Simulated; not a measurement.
Computed results, one entry a study.

**(PbSe)1(SnTe)2 [001] superlattice, started as rocksalt type: phonons and vibrational spectra**

The structure is tetragonal, space group I4/mmm (No. 139). The conventional cell has a = 4.403 Å, b = 4.403 Å, c = 18.669 Å, α = 90.00°, β = 90.00°, γ = 90.00°. Nearest to Pb lie 4 Se at 3.11 Å and 2 Te at 3.19 Å. Se has 2 Sn at 2.99 Å and 4 Pb at 3.11 Å nearest. Sn has 1 Se at 2.99 Å and 5 Te at 3.12 to 3.16 Å nearest. Te has 5 Sn at 3.12 to 3.16 Å and 1 Pb at 3.19 Å nearest. Farther neighbours and most contacts between anions are not listed.

```
Pb Se Sn Te
1.0
     3.11354    3.11354    0.00000
    -3.11354    3.11354    0.00000
     3.11354    0.00000    9.33434
Pb Se Sn Te
1 1 2 2
Cartesian
  0.0000 0.0000 0.0000
  0.0000 3.1135 0.0000
  0.0000 3.1135 2.9850
  3.1135 3.1135 6.3493
  3.1135 3.1135 3.1910
  0.0000 3.1135 6.1433
```

- method: DFT PBEsol, scalar-relativistic, plane waves, PAW
- program: unnamed code
- settings of one run: cutoff 420 eV, 8×8×8 k-mesh, Gaussian occupations, smearing width 0.01 eV
- cost: 3 runs, 9.7 min in all on 4 threads of Arm Neoverse V1, shared host (the runs of this entry)
- notes: The structure was built from a prototype and need not be the compound’s stable phase. The program’s warnings: symmetry narrowed by fft grid. An optical mode within 15 cm⁻¹ of zero is at the mercy of small errors in the force constants, and even its sign is uncertain. Spin-orbit coupling is left out, which can matter for the heavy elements here. The starting cell was built on a prototype and not taken from a measurement, so the phase need not exist. These are harmonic frequencies at zero temperature: anharmonic shifts, linewidths and thermal expansion are left out.
- space group after relaxation (within 0.01 Å): I4/mmm
- volume per atom: 30.2 Å³
- gap on the k-mesh: 0.132 eV
- highest optical mode at the zone centre (no LO-TO term): 100 cm⁻¹
- lowest optical zone-centre mode: 14.2 cm⁻¹
- imaginary modes at Γ (the only wavevector solved): none

The structure is stable against zone-centre distortions, since no mode there is imaginary; other wavevectors were not solved, so zone-boundary instabilities are untested. Without the field, the optical modes at Γ span 14 to 100 cm⁻¹.

[Logs are printed without paths, hosts, clocks, repeated set-up lines and the standing remarks that a program may print on its own settings, such as how far it seeks lower states.]

[Hosts, paths, dates, database ids (printed as entryN), source tags and the programs' standing remarks are cut or masked in the printed files.]
